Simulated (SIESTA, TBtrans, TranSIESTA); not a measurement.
# Transport through 11 atomic layers of InAs(001), As-terminated, between W(100) leads (relaxed at zero bias, lead layers held), part 3 of 4

Aim: how much does the transmission of 11 atomic layers of InAs(001), As-terminated, between W(100) leads (relaxed at zero bias, lead layers held) hang on the level of theory, and what does each level cost? The current runs along the third cell vector; the first and last atoms are layers of the leads.

SIESTA 5.4.2, TranSIESTA 5.4.2 and TBtrans 5.4.2; PBE, numerical atomic orbitals (DZP), PseudoDojo norm-conserving files converted to PSML; other levels are named step by step (the session's first sound run).

So far. Step 4 (Self-consistent junction, 0 V): The cycle met its tolerances with 300 electrons missing, so this case is not a sound solution and its transmission is not used. The charge balance is the check that shows it. Step 5 (The junction at zero bias, case periodic cell): Counted from each run's Fermi level, the end layer's on-site energies lie 0.046 eV from those of the bulk electrode, a small step on average.

### 6. T(E) at 0 V

This step: PBE, numerical atomic orbitals (DZP), PseudoDojo norm-conserving files converted to PSML; Hamiltonian of the periodic cell between leads' self-energies (TBtrans 5.4.2).

T(E) comes from the Green function of the saved Hamiltonian with both leads attached, energy by energy.

File TBT.fdf:

```
TS.Voltage 0 eV
TBT.HS DEV.TSHS
%block TBT.k
  12 0 0 0.0
  0 12 0 0.0
  0 0 1 0.0
%endblock TBT.k
%block TBT.Contour.line
  from -0.62 eV to 0.62 eV
  delta 0.04 eV
  method mid-rule
%endblock TBT.Contour.line
TBT.T.Bulk true
TBT.DOS.Gf true
TBT.T.Eig 0
TBT.Elecs.Eta 0.0001 eV
%include DEV.fdf
```

The run is started by

```console
> OMP_NUM_THREADS=1 mpirun -n 4 tbtrans TBT.fdf > periodic.tbt0.out
```

The program printed:

```text
[set-up: chosen lines alone; mixer, timer, moment and ruler lines and repeats of a warning are left out throughout]
                           *  WELCOME TO TBtrans  *
reinit: Reading from file TBT.fdf
reinit: System Label: DEV
tbt: Number of transport k-points = 74
tbt: Electronic temperature (reference)             =  300.0000 K
tbt: No applied bias
tbt:           >> Electrodes <<
tbt: >> Left
tbt:   Chemical shift                               =    0.000000 eV
tbt:   Electronic temperature                       =  300.000000 K
tbt:   Electrode self-energy imaginary Eta          =  0.1000E-03 eV
tbt: >> Right
tbt:   Chemical shift                               =    0.000000 eV
tbt:   Electronic temperature                       =  300.000000 K
tbt:   Electrode self-energy imaginary Eta          =  0.1000E-03 eV
ts:              >> TBtrans contour <<
 Left principal cell is perfect!
 Right principal cell is perfect!
Region (21): [A]-device
  [ 9 -- 29 ]
  [ 1 -- 8 ]
  [ 9 -- 14 ]
  [ 30 -- 37 ]
  [ 22 -- 29 ]
Region (4): [TRI] device region
tbt: [memory] sum of electrode and sparse: 21.348 MB
tbt: Estimated file size of DEV.TBT.nc: 6.092 MB
[...]
Currents (ensure entire Fermi function window):
Left -> Right, V [V] / I [A]:  0.00000     V /  0.00000     A
Left -> Right, V [V] / P [W]:  0.00000     V /  0.00000     W
```

It took 3.4 min on 4 MPI ranks of Arm Neoverse V2, shared host; peak memory 0.27 GiB.

This step gave:

* transmission at the Fermi level: 0.08685
* open channels of the lead: 2.568
* conductance: 0.08738 G₀
* conductance per area: 3.35e13 S/m²

One spin. The transmission by energy, zero at the Fermi level:

| energy (eV) | transmission |
| --- | --- |
| -0.600 | 0.00671 |
| -0.560 | 0.0272 |
| -0.480 | 0.0385 |
| -0.440 | 0.0404 |
| -0.360 | 0.0476 |
| -0.320 | 0.0526 |
| -0.240 | 0.0473 |
| -0.200 | 0.0505 |
| -0.160 | 0.0691 |
| -0.120 | 0.0904 |
| -0.080 | 0.0818 |
| -0.040 | 0.107 |
| 0.000 | 0.0869 |
| 0.040 | 0.0939 |
| 0.080 | 0.0394 |
| 0.160 | 0.0543 |
| 0.200 | 0.0350 |
| 0.240 | 0.0420 |
| 0.320 | 0.0174 |
| 0.360 | 0.0253 |
| 0.440 | 0.0454 |
| 0.480 | 0.0399 |
| 0.560 | 0.0558 |
| 0.600 | 0.0430 |

At the mean Fermi level; k in fractions of b1, b2. Transmission by k, the first 40 of 74 rows:

| k1 | k2 | weight | t |
| --- | --- | --- | --- |
| -0.4167 | 0 | 0.01389 | 0.1657 |
| -0.3333 | 0 | 0.01389 | 0.06779 |
| -0.25 | 0 | 0.01389 | 0.3785 |
| -0.1667 | 0 | 0.01389 | 0.09503 |
| -0.08333 | 0 | 0.01389 | 0.01087 |
| 0 | 0 | 0.006944 | 1.03e-4 |
| 0.5 | 0 | 0.006944 | 6.57e-8 |
| -0.4167 | 0.08333 | 0.01389 | 0.04973 |
| -0.3333 | 0.08333 | 0.01389 | 0.01933 |
| -0.25 | 0.08333 | 0.01389 | 0.3313 |
| -0.1667 | 0.08333 | 0.01389 | 0.4471 |
| -0.08333 | 0.08333 | 0.01389 | 0.1268 |
| 0 | 0.08333 | 0.01389 | 0.01205 |
| 0.08333 | 0.08333 | 0.01389 | 0.1268 |
| 0.1667 | 0.08333 | 0.01389 | 0.4471 |
| 0.25 | 0.08333 | 0.01389 | 0.3313 |
| 0.3333 | 0.08333 | 0.01389 | 0.01933 |
| 0.4167 | 0.08333 | 0.01389 | 0.04973 |
| 0.5 | 0.08333 | 0.01389 | 9.20e-9 |
| -0.4167 | 0.1667 | 0.01389 | 7.84e-4 |
| -0.3333 | 0.1667 | 0.01389 | 3.32e-6 |
| -0.25 | 0.1667 | 0.01389 | 3.83e-5 |
| -0.1667 | 0.1667 | 0.01389 | 0.2846 |
| -0.08333 | 0.1667 | 0.01389 | 0.5603 |
| 0 | 0.1667 | 0.01389 | 0.1059 |
| 0.08333 | 0.1667 | 0.01389 | 0.5603 |
| 0.1667 | 0.1667 | 0.01389 | 0.2846 |
| 0.25 | 0.1667 | 0.01389 | 3.83e-5 |
| 0.3333 | 0.1667 | 0.01389 | 3.32e-6 |
| 0.4167 | 0.1667 | 0.01389 | 7.84e-4 |
| 0.5 | 0.1667 | 0.01389 | 1.72e-11 |
| -0.4167 | 0.25 | 0.01389 | 1.15e-4 |
| -0.3333 | 0.25 | 0.01389 | 2.01e-5 |
| -0.25 | 0.25 | 0.01389 | 3.31e-6 |
| -0.1667 | 0.25 | 0.01389 | 4.38e-5 |
| -0.08333 | 0.25 | 0.01389 | 0.4445 |
| 0 | 0.25 | 0.01389 | 0.4342 |
| 0.08333 | 0.25 | 0.01389 | 0.4445 |
| 0.1667 | 0.25 | 0.01389 | 4.38e-5 |
| 0.25 | 0.25 | 0.01389 | 3.31e-6 |

Mulliken DOS an atom, one spin over height of the atomic layer and energy from the Fermi level.

Values in states/eV, 22 rows by 16 columns, each cell a mean:
```
0.35 0.44 0.20 0.25 0.10 0.08 0.07 0.08 0.07 0.09 0.11 0.24 0.19 0.44 0.24 0.44
0.31 0.40 0.18 0.18 0.07 0.06 0.04 0.02 0.04 0.06 0.07 0.17 0.18 0.40 0.21 0.41
0.38 0.59 0.26 0.19 0.06 0.05 0.03 0.02 0.03 0.05 0.06 0.18 0.24 0.57 0.26 0.49
0.34 0.47 0.21 0.18 0.07 0.06 0.03 0.02 0.02 0.04 0.06 0.15 0.18 0.42 0.21 0.38
0.34 0.55 0.25 0.20 0.07 0.05 0.03 0.02 0.03 0.06 0.08 0.22 0.28 0.57 0.25 0.42
0.30 0.44 0.20 0.17 0.06 0.04 0.02 0.02 0.02 0.04 0.06 0.18 0.21 0.45 0.22 0.34
0.57 0.74 0.43 0.32 0.07 0.06 0.04 0.04 0.04 0.10 0.10 0.83 1.28 1.78 1.10 1.26
0.27 0.46 0.21 0.16 0.05 0.03 0.02 0.02 0.02 0.04 0.06 0.24 0.34 0.62 0.31 0.45
0.23 0.46 0.19 0.15 0.05 0.03 0.03 0.02 0.03 0.03 0.06 0.16 0.20 0.46 0.17 0.31
0.55 0.94 0.41 0.23 0.14 0.07 0.11 0.04 0.11 0.07 0.14 0.20 0.20 0.47 0.17 0.31
0.22 0.45 0.19 0.23 0.17 0.07 0.12 0.04 0.12 0.07 0.17 0.22 0.18 0.43 0.16 0.28
0.26 0.48 0.18 0.21 0.14 0.06 0.08 0.04 0.08 0.06 0.14 0.20 0.16 0.42 0.16 0.29
0.53 1.12 0.72 0.45 0.17 0.08 0.11 0.05 0.11 0.08 0.16 0.23 0.18 0.48 0.18 0.36
0.22 0.47 0.17 0.25 0.20 0.09 0.14 0.06 0.14 0.09 0.19 0.24 0.17 0.46 0.18 0.36
0.19 0.38 0.11 0.14 0.10 0.04 0.06 0.03 0.06 0.04 0.10 0.15 0.12 0.41 0.16 0.33
0.20 0.47 0.13 0.18 0.12 0.05 0.05 0.03 0.05 0.05 0.12 0.19 0.13 0.48 0.17 0.29
0.29 0.85 0.25 0.39 0.23 0.08 0.07 0.04 0.06 0.07 0.18 0.30 0.19 0.64 0.21 0.30
0.26 0.71 0.15 0.21 0.13 0.04 0.04 0.03 0.04 0.05 0.15 0.22 0.15 0.74 0.22 0.30
0.34 0.74 0.14 0.19 0.12 0.04 0.04 0.02 0.04 0.04 0.11 0.18 0.14 0.74 0.30 0.34
0.46 1.09 0.19 0.17 0.10 0.05 0.07 0.04 0.07 0.05 0.10 0.16 0.17 0.94 0.37 0.33
0.40 1.19 0.18 0.14 0.08 0.04 0.06 0.04 0.06 0.04 0.08 0.13 0.15 0.94 0.34 0.32
0.44 0.88 0.13 0.12 0.06 0.03 0.03 0.02 0.03 0.02 0.06 0.11 0.13 0.80 0.35 0.33
```
Columns: height of the atomic layer (Å) from 7.16 to 30.6 (not evenly spaced); rows upwards: energy from the Fermi level (eV) from -0.6 to 0.6.

One spin. Table of open channels of the lead by energy, zero at the Fermi level:

| energy (eV) | open channels of the lead |
| --- | --- |
| -0.600 | 2.43 |
| -0.560 | 2.46 |
| -0.480 | 2.32 |
| -0.440 | 2.35 |
| -0.360 | 2.24 |
| -0.320 | 2.24 |
| -0.240 | 2.29 |
| -0.200 | 2.32 |
| -0.160 | 2.37 |
| -0.080 | 2.37 |
| -0.040 | 2.33 |
| 0.000 | 2.57 |
| 0.040 | 2.60 |
| 0.080 | 2.60 |
| 0.160 | 2.85 |
| 0.200 | 2.87 |
| 0.240 | 2.93 |
| 0.320 | 3.21 |
| 0.360 | 3.23 |
| 0.440 | 3.60 |
| 0.480 | 3.62 |
| 0.560 | 3.61 |
| 0.600 | 3.73 |

One spin; device region. Table of density of states, device by energy, zero at the Fermi level; read off at these points:

energy (eV), density of states, device (states/eV) and a bar from the least value:
```
   -0.600        6.1 ####
   -0.560        6.9 ######
   -0.520        7.8 #######
   -0.480        7.5 #######
   -0.440        7.5 #######
   -0.400        4.1 #
   -0.360        6.2 ####
   -0.320        7.2 ######
   -0.280        4.8 ##
   -0.240        4.0 
   -0.200        3.8 
   -0.160        4.3 #
   -0.120        6.0 ####
   -0.080        8.5 #########
   -0.040        4.6 #
    0.000        4.5 #
    0.040        4.8 ##
    0.080        7.4 #######
    0.120        4.5 #
    0.160        3.9 
    0.200        3.8 
    0.240       20.6 ##############################
    0.280        4.1 #
    0.320        4.7 ##
    0.360        6.0 ####
    0.400        4.3 #
    0.440        5.0 ##
    0.480        6.2 ####
    0.520        4.1 #
    0.560        5.1 ##
    0.600        5.4 ###
```

The conductance is 0.0874 G0. By hand: With G0 = 2e²/h = 77.48 µS, G = 0.0874 × 77.48 µS = 6.77 µS, a resistance of 148 kΩ a cell. Per area that is a resistance of 0.0299 Ω µm².

### 7. The junction at zero bias, case basis SZP, periodic cell

This step: PBE, numerical atomic orbitals (SZP), PseudoDojo norm-conserving files converted to PSML; periodic run of the junction (SIESTA 5.4.2).

Changed here: basis SZP, periodic cell. A smaller basis is cheaper as a rule and a larger one more complete; the conductance shows what that is worth. The electrode was run again at this level first.

File DEV.fdf:

```
SystemLabel DEV
NumberOfAtoms 37
NumberOfSpecies 3
%block ChemicalSpeciesLabel
  1 74 W
  2 33 As
  3 49 In
%endblock ChemicalSpeciesLabel
LatticeConstant 1.0 Ang
%block LatticeVectors
  4.497199 0.000000 0.000000
  0.000000 4.497199 0.000000
  0.000000 0.000000 37.803423
%endblock LatticeVectors
AtomicCoordinatesFormat Ang
%block AtomicCoordinatesAndAtomicSpecies
  0.000000 0.000000 0.795000 1
  2.248600 2.248600 0.795000 1
  2.248600 0.000000 2.385000 1
  0.000000 2.248600 2.385000 1
  0.000000 0.000000 3.975000 1
  2.248600 2.248600 3.975000 1
  2.248600 0.000000 5.565000 1
  0.000000 2.248600 5.565000 1
  0.000000 0.000000 7.121205 1
  2.248600 2.248600 7.201257 1
  2.248600 0.000000 8.709206 1
  0.000000 2.248600 8.666189 1
  0.000001 0.000000 10.086849 2
  2.248600 0.000000 11.980800 3
  2.248600 2.248600 13.552008 2
  0.000001 2.248599 15.101277 3
  0.000000 0.000000 16.608652 2
  2.248600 0.000000 18.106351 3
  2.248600 2.248600 19.604345 2
  0.000000 2.248600 21.110671 3
  0.000000 0.000000 22.657815 2
  2.248600 0.000000 24.224043 3
  2.248601 2.248600 26.113516 2
  2.248600 0.000001 27.496514 1
  0.000001 2.248600 27.538935 1
  0.000001 0.000001 29.006285 1
  2.248600 2.248600 29.086303 1
  2.248600 0.000001 30.645460 1
  0.000001 2.248600 30.646117 1
  0.000000 0.000000 32.238423 1
  2.248600 2.248600 32.238423 1
  2.248600 0.000000 33.828423 1
  0.000000 2.248600 33.828423 1
  0.000000 0.000000 35.418423 1
  2.248600 2.248600 35.418423 1
  2.248600 0.000000 37.008423 1
  0.000000 2.248600 37.008423 1
%endblock AtomicCoordinatesAndAtomicSpecies
XC.Functional GGA
XC.Authors PBE
PAO.BasisSize SZP
PAO.EnergyShift 0.01 Ry
PAO.SplitNorm 0.15
Mesh.Cutoff 300 Ry
ElectronicTemperature 300 K
Spin non-polarized
MaxSCFIterations 200
SCF.MustConverge true
SCF.DM.Tolerance 0.0001
SCF.H.Tolerance 0.001 eV
SCF.Mixer.Method Pulay
SCF.Mixer.Weight 0.05
SCF.Mixer.History 10
WriteMullikenPop 1
%block kgrid.MonkhorstPack
  6 0 0 0.0
  0 6 0 0.0
  0 0 2 0.0
%endblock kgrid.MonkhorstPack
%block TS.Elecs
  Left
  Right
%endblock TS.Elecs
%block TS.Elec.Left
  HS ELEC.TSHS
  DM-init bulk
  chemical-potential Left
  semi-inf-direction -A3
  electrode-position 1
  bulk true
  Eta 0.0001 eV
  Out-of-core true
  tbt.Out-of-core false
%endblock TS.Elec.Left
%block TS.Elec.Right
  HS ELEC.TSHS
  DM-init bulk
  chemical-potential Right
  semi-inf-direction +A3
  electrode-position end -1
  bulk true
  Eta 0.0001 eV
  Out-of-core true
  tbt.Out-of-core false
%endblock TS.Elec.Right
%block TS.ChemPots
  Left
  Right
%endblock TS.ChemPots
%block TS.ChemPot.Left
  mu V/2
  contour.eq
    begin
      C-Left
      T-Left
    end
%endblock TS.ChemPot.Left
%block TS.Contour.C-Left
  part circle
  from -100.0 eV + V/2 to -10 kT + V/2
  points 40
  method g-legendre
%endblock TS.Contour.C-Left
%block TS.Contour.T-Left
  part tail
  from prev to inf
  points 10
  method g-fermi
%endblock TS.Contour.T-Left
%block TS.ChemPot.Right
  mu -V/2
  contour.eq
    begin
      C-Right
      T-Right
    end
%endblock TS.ChemPot.Right
%block TS.Contour.C-Right
  part circle
  from -100.0 eV - V/2 to -10 kT - V/2
  points 40
  method g-legendre
%endblock TS.Contour.C-Right
%block TS.Contour.T-Right
  part tail
  from prev to inf
  points 10
  method g-fermi
%endblock TS.Contour.T-Right
TS.Elecs.Neglect.Principal true
TS.Contours.Eq.Pole 2.5 eV
%block TS.Contours.nEq
  neq
%endblock TS.Contours.nEq
%block TS.Contour.nEq.neq
  part line
  from -|V|/2 - 5 kT to |V|/2 + 5 kT
  delta 0.02 eV
  method mid-rule
%endblock TS.Contour.nEq.neq
Diag.ParallelOverK true
SaveElectrostaticPotential true
DM.UseSaveDM true
SolutionMethod diagon
TS.HS.Save true
```

The run is started by

```console
> OMP_NUM_THREADS=1 mpirun -n 4 siesta DEV.fdf > szp.scf0.out
```

The program printed:

```text
[...]
initatomlists: Number of atoms, orbitals, and projectors:     37   492  1030
siesta: k-grid: Number of k-points = 46
Attempting to read DM from file... Failed...
InitMesh: MESH = 48 x 48 x 400 = 921600
[...]
iscf     Eharris(eV)        E_KS(eV)     FreeEng(eV)     dDmax    Ef(eV) dHmax(eV)
[...]
scf:   24   -79981.836879   -79981.836877   -79981.863073  0.000019 -3.282387  0.001852
   scf:   25   -79981.836888   -79981.836883   -79981.863075  0.000056 -3.282326  0.002000
   scf:   26   -79981.836891   -79981.836887   -79981.863075  0.000024 -3.282297  0.001220
   scf:   27   -79981.836895   -79981.836891   -79981.863075  0.000033 -3.282258  0.000619
[...]
SCF Convergence by DM+H criterion
max |DM_out - DM_in|         :     0.0000329769
max |H_out - H_in|      (eV) :     0.0006188064
SCF cycle converged after 27 iterations
siesta:         Total =  -79981.836891
siesta:         Fermi =      -3.282258
Job completed
```

The job ended after 2.9 min (4 MPI ranks; peak memory 1.4 GiB).

Counted from each run's Fermi level, the end layer's on-site energies lie 0.043 eV from those of the bulk electrode, a small step on average.

### 8. T(E) at 0 V (run 2)

This step: PBE, numerical atomic orbitals (SZP), PseudoDojo norm-conserving files converted to PSML; Hamiltonian of the periodic cell between leads' self-energies (TBtrans 5.4.2).

TBT.fdf is that of step 6.

The run is started by

```console
> OMP_NUM_THREADS=1 mpirun -n 4 tbtrans TBT.fdf > szp.tbt0.out
```

The program printed:

```text
[set-up: chosen lines alone; mixer, timer, moment and ruler lines and repeats of a warning are left out throughout]
                           *  WELCOME TO TBtrans  *
reinit: Reading from file TBT.fdf
reinit: System Label: DEV
tbt: Number of transport k-points = 74
tbt: Electronic temperature (reference)             =  300.0000 K
tbt: No applied bias
tbt:           >> Electrodes <<
tbt: >> Left
tbt:   Chemical shift                               =    0.000000 eV
tbt:   Electronic temperature                       =  300.000000 K
[...]
tbt:   Electronic temperature                       =  300.000000 K
tbt:   Electrode self-energy imaginary Eta          =  0.1000E-03 eV
ts:              >> TBtrans contour <<
 Left principal cell is perfect!
 Right principal cell is perfect!
Region (21): [A]-device
  [ 9 -- 29 ]
  [ 1 -- 8 ]
  [ 9 -- 14 ]
  [ 30 -- 37 ]
  [ 22 -- 29 ]
Region (4): [TRI] device region
tbt: [memory] sum of electrode and sparse: 11.685 MB
tbt: Estimated file size of DEV.TBT.nc: 4.340 MB
[...]
Currents (ensure entire Fermi function window):
Left -> Right, V [V] / I [A]:  0.00000     V /  0.00000     A
Left -> Right, V [V] / P [W]:  0.00000     V /  0.00000     W
```

Run time: 67 s. Hardware: 4 MPI ranks; peak memory 0.23 GiB.

One spin. Table of transmission by energy, zero at the Fermi level:

energy (eV), transmission and a bar:
```
   -0.600      0.009 
   -0.560      0.024 #####
   -0.520      0.061 ################
   -0.480      0.062 ################
   -0.440      0.032 #######
   -0.400      0.029 ######
   -0.360      0.050 #############
   -0.320      0.049 ############
   -0.280      0.052 #############
   -0.240      0.048 ############
   -0.200      0.055 ##############
   -0.160      0.064 #################
   -0.120      0.080 ######################
   -0.080      0.086 ########################
   -0.040      0.106 ##############################
    0.000      0.106 ##############################
    0.040      0.102 #############################
    0.080      0.035 ########
    0.120      0.021 ####
    0.160      0.018 ###
    0.200      0.015 ##
    0.240      0.014 ##
    0.280      0.013 #
    0.320      0.014 #
    0.360      0.017 ##
    0.400      0.016 ##
    0.440      0.018 ###
    0.480      0.021 ####
    0.520      0.040 ##########
    0.560      0.037 #########
    0.600      0.054 ##############
```

The conductance is 0.0947 G0, 8.4 % over that of the case periodic cell. That is a thermal mean; T at the Fermi level itself gives 0.106 G0, and T(E) is not smooth near it. Per area that is a resistance of 0.0276 Ω µm².

### 9. Self-consistent junction, 0 V, case functional LDA, periodic cell

This step: LDA, numerical atomic orbitals (DZP), PseudoDojo norm-conserving files converted to PSML; periodic run of the junction (SIESTA 5.4.2).

Changed here: functional LDA, periodic cell. The functional moves the levels of the channel against the Fermi level. The electrode was run again at this level first.

Edit DEV.fdf of step 7 so:

```diff
@@ -54,5 +54,5 @@
 %endblock AtomicCoordinatesAndAtomicSpecies
-XC.Functional GGA
-XC.Authors PBE
-PAO.BasisSize SZP
+XC.Functional LDA
+XC.Authors PW92
+PAO.BasisSize DZP
 PAO.EnergyShift 0.01 Ry
```

The run is started by

```console
> OMP_NUM_THREADS=1 mpirun -n 4 siesta DEV.fdf > lda.scf0.out
```

The program printed:

```text
[...]
initatomlists: Number of atoms, orbitals, and projectors:     37   692  1030
siesta: k-grid: Number of k-points = 46
Attempting to read DM from file... Failed...
InitMesh: MESH = 48 x 48 x 400 = 921600
[...]
iscf     Eharris(eV)        E_KS(eV)     FreeEng(eV)     dDmax    Ef(eV) dHmax(eV)
[...]
scf:   27   -79994.094051   -79994.094050   -79994.127781  0.000020 -3.588184  0.001251
   scf:   28   -79994.094051   -79994.094051   -79994.127781  0.000005 -3.588181  0.001206
   scf:   29   -79994.094051   -79994.094051   -79994.127782  0.000009 -3.588182  0.001142
   scf:   30   -79994.094048   -79994.094049   -79994.127782  0.000022 -3.588167  0.000924
[...]
SCF Convergence by DM+H criterion
max |DM_out - DM_in|         :     0.0000223521
max |H_out - H_in|      (eV) :     0.0009242567
SCF cycle converged after 30 iterations
siesta:         Total =  -79994.094049
siesta:         Fermi =      -3.588167
Job completed
```

Run time: 7.3 min. Hardware: 4 MPI ranks; peak memory 1.8 GiB.

Counted from each run's Fermi level, the end layer's on-site energies lie 0.044 eV from those of the bulk electrode, a small step on average. The largest force on an atom between the electrode layers is 0.53 eV/Å.

### 10. Transmission at zero bias

This step: LDA, numerical atomic orbitals (DZP), PseudoDojo norm-conserving files converted to PSML; Hamiltonian of the periodic cell between leads' self-energies (TBtrans 5.4.2).

TBT.fdf is that of step 8.

The run is started by

```console
> OMP_NUM_THREADS=1 mpirun -n 4 tbtrans TBT.fdf > lda.tbt0.out
```

The program printed:

```text
[set-up: chosen lines alone; mixer, timer, moment and ruler lines and repeats of a warning are left out throughout]
                           *  WELCOME TO TBtrans  *
reinit: Reading from file TBT.fdf
reinit: System Label: DEV
tbt: Number of transport k-points = 74
tbt: Electronic temperature (reference)             =  300.0000 K
tbt: No applied bias
tbt:           >> Electrodes <<
tbt: >> Left
tbt:   Chemical shift                               =    0.000000 eV
tbt:   Electronic temperature                       =  300.000000 K
[...]
tbt:   Electronic temperature                       =  300.000000 K
tbt:   Electrode self-energy imaginary Eta          =  0.1000E-03 eV
ts:              >> TBtrans contour <<
 Left principal cell is perfect!
 Right principal cell is perfect!
Region (21): [A]-device
  [ 9 -- 29 ]
  [ 1 -- 8 ]
  [ 9 -- 14 ]
  [ 30 -- 37 ]
  [ 22 -- 29 ]
Region (4): [TRI] device region
tbt: [memory] sum of electrode and sparse: 21.229 MB
tbt: Estimated file size of DEV.TBT.nc: 6.092 MB
[...]
Currents (ensure entire Fermi function window):
Left -> Right, V [V] / I [A]:  0.00000     V /  0.00000     A
Left -> Right, V [V] / P [W]:  0.00000     V /  0.00000     W
```

Run time: 3.3 min. Hardware: 4 MPI ranks; peak memory 0.27 GiB.

One spin. Transmission against energy, zero at the Fermi level:

energy (eV), transmission and a bar from the least value:
```
   -0.600      0.014 
   -0.560      0.026 ####
   -0.520      0.020 ##
   -0.480      0.066 ################
   -0.440      0.053 ############
   -0.400      0.041 ########
   -0.360      0.055 #############
   -0.320      0.057 #############
   -0.280      0.052 ############
   -0.240      0.048 ##########
   -0.200      0.050 ###########
   -0.160      0.080 ####################
   -0.120      0.090 #######################
   -0.080      0.084 ######################
   -0.040      0.111 ##############################
    0.000      0.086 ######################
    0.040      0.069 #################
    0.080      0.076 ###################
    0.120      0.046 ##########
    0.160      0.050 ###########
    0.200      0.038 #######
    0.240      0.034 ######
    0.280      0.028 ####
    0.320      0.027 ####
    0.360      0.033 ######
    0.400      0.032 ######
    0.440      0.053 ############
    0.480      0.058 ##############
    0.520      0.059 ##############
    0.560      0.071 ##################
    0.600      0.074 ###################
```

The conductance is 0.0856 G0, 2.1 % under that of the case periodic cell. Per area that is a resistance of 0.0305 Ω µm².

(Continued in part 4 of 4.)

[Logs are printed without paths, hosts, clocks, repeated set-up lines and the standing remarks that a program may print on its own settings, such as how far it seeks lower states.]

[Hosts, paths, dates, database ids (printed as entryN), source tags and the programs' standing remarks are cut or masked in the printed files.]

[The hand estimate by Mott's formula is printed only where it lies within 25 % of the full integral.]
